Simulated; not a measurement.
Records of electronic-structure calculations.

A hypothetical structure for YIr3C2. It takes space group P6/mmm (No. 191, hexagonal). The conventional cell has a = 5.347 Å, b = 5.347 Å, c = 3.097 Å, α = 90.00°, β = 90.00°, γ = 120.00°. Ir has 4 C at 2.19 Å and 6 Ir at 2.67 to 3.10 Å and 4 Y at 3.09 Å nearest. Nearest to Y lie 6 C at 3.09 Å and 12 Ir at 3.09 Å and 2 Y at 3.10 Å. C has 6 Ir at 2.19 Å and 3 Y at 3.09 Å and 5 C at 3.09 to 3.10 Å nearest. Farther neighbours are not listed. The calculation used DFT, PBEsol, plane-wave PAW, files of the set soft_1, scalar-relativistic, no spin, cell and ions relaxed at zero pressure; PAW set soft_1, with cutoff 420 eV, 6×6×8 k-mesh, Fermi-Dirac occupations, smearing width 0.05 eV, PAW set soft 1. The space group, relaxed is P6/mmm and the conventional cell is a = 5.347, b = 5.347, c = 3.097 Å; α = 90.0°, β = 90.0°, γ = 120.0°. The volume per atom is 12.78 Å³ (guess 14.29). It took 1 run, 14 s in all on 4 threads of Arm Neoverse V1, shared host (the runs of this entry). YIr3C2 relaxes to P6/mmm with a = 5.347, b = 5.347 and c = 3.097 Å. The guessed volume was 12 % too large. Spin-orbit coupling is left out, which can matter for elements this heavy. The runs have no spin, and magnetism wasn't tested.

[Hosts, paths, dates, database ids (printed as entryN), source tags and the programs' standing remarks are cut or masked in the printed files.]
